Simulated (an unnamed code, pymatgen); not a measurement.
# Powder indexing, worked

The list is the powder pattern of one crystalline phase, taken with neutrons of λ = 1.225 Å. Its formula is CaPd2N2.

Calculated pattern (pymatgen): kinematic powder neutron diffraction, constant wavelength, bound coherent scattering lengths of natural elements, Lorentz factor 1/(sin² θ cos θ), nuclear scattering alone, isotropic B of 1.26 Å² (Pd), 1.4 Å² (Ca) and 1.46 Å² (N). Listed are lines of intensity 0.1 or more between 10° and 60°.

```csv
2θ (°),I
14.106,5.3
20.021,42.0
26.592,9.7
28.431,9.2
28.446,1.0
30.224,100.0
37.961,42.4
39.321,2.9
40.654,7.5
40.687,2.2
43.228,5.1
43.281,16.0
48.101,11.8
48.110,0.6
51.476,0.6
54.708,13.8
54.770,18.6
56.832,7.0
56.858,0.9
58.865,10.1
58.907,3.9
```

Find the lattice, the cell and the symmetry.

A cell with tetragonal axes accounts for every line: 1/d² = (h² + k²)/a² + l²/c². Least squares over the listed lines gives 1/a² = 0.070493 and 1/c² = 0.010047 Å⁻².

```
2θ (°)  1/d² obs  hkl  1/d² calc
14.106   0.04019  002    0.04019
20.021   0.08054  101    0.08054
26.592   0.14099  110    0.14099
28.431   0.16074  004    0.16074
28.446   0.16091  103    0.16091
30.224   0.18117  112    0.18117
37.961   0.28198  200    0.28197
39.321   0.30173  114    0.30173
40.654   0.32166  105    0.32166
40.687   0.32216  202    0.32216
43.228   0.36167  006    0.36168
43.281   0.36252  211    0.36251
48.101   0.44272  204    0.44272
48.110   0.44288  213    0.44289
51.476   0.50267  116    0.50266
54.708   0.56277  107    0.56277
54.770   0.56395  220    0.56395
56.832   0.60362  215    0.60363
56.858   0.60413  222    0.60413
58.865   0.64366  206    0.64365
58.907   0.64449  301    0.64449
```

Cell: a = 3.7664 Å, c = 9.9768 Å; volume 141.5 Å³.

All indices obey h+k+l=2n, so the lattice is body-centred (I). The space group sets no further condition on zones or rows. Absences alone leave I4, I-4, I4/m, I422, I4mm, I-4m2, I-42m and I4/mmm; intensities must choose among them.

In the model, 2 formula units of CaPd2N2 fill the cell, 14.2 Å³ a site, density 6.59 g/cm³.

The structure behind the pattern is CaPd2N2 in I4/mmm (no. 139):

| site | atom | x | y | z |
| --- | --- | --- | --- | --- |
| 4d | Pd | 1/2 | 0 | 1/4 |
| 2a | Ca | 0 | 0 | 0 |
| 4e | N | 1/2 | 1/2 | 0.0616 |

The structure is made up (other elements in a known structure type) and was relaxed with DFT (r2SCAN) in that symmetry; it need not be stable.

Measured cost of the runs behind these results (CaPd2N2), all on 4 threads of Intel Xeon 6975P-C (Granite Rapids), shared host:

| program | run | level | atoms | k-mesh | cutoff | wall time |
| --- | --- | --- | --- | --- | --- | --- |
| pymatgen | neutron powder pattern | – | – | – | – | 1.2 s |
| unnamed code | cell relaxation | r2SCAN | 5 | 9×9×9 | 500 eV | 66 s |

[Logs are printed without paths, hosts, clocks, repeated set-up lines and the standing remarks that a program may print on its own settings, such as how far it seeks lower states.]

[A formula made up here can match a known compound.]
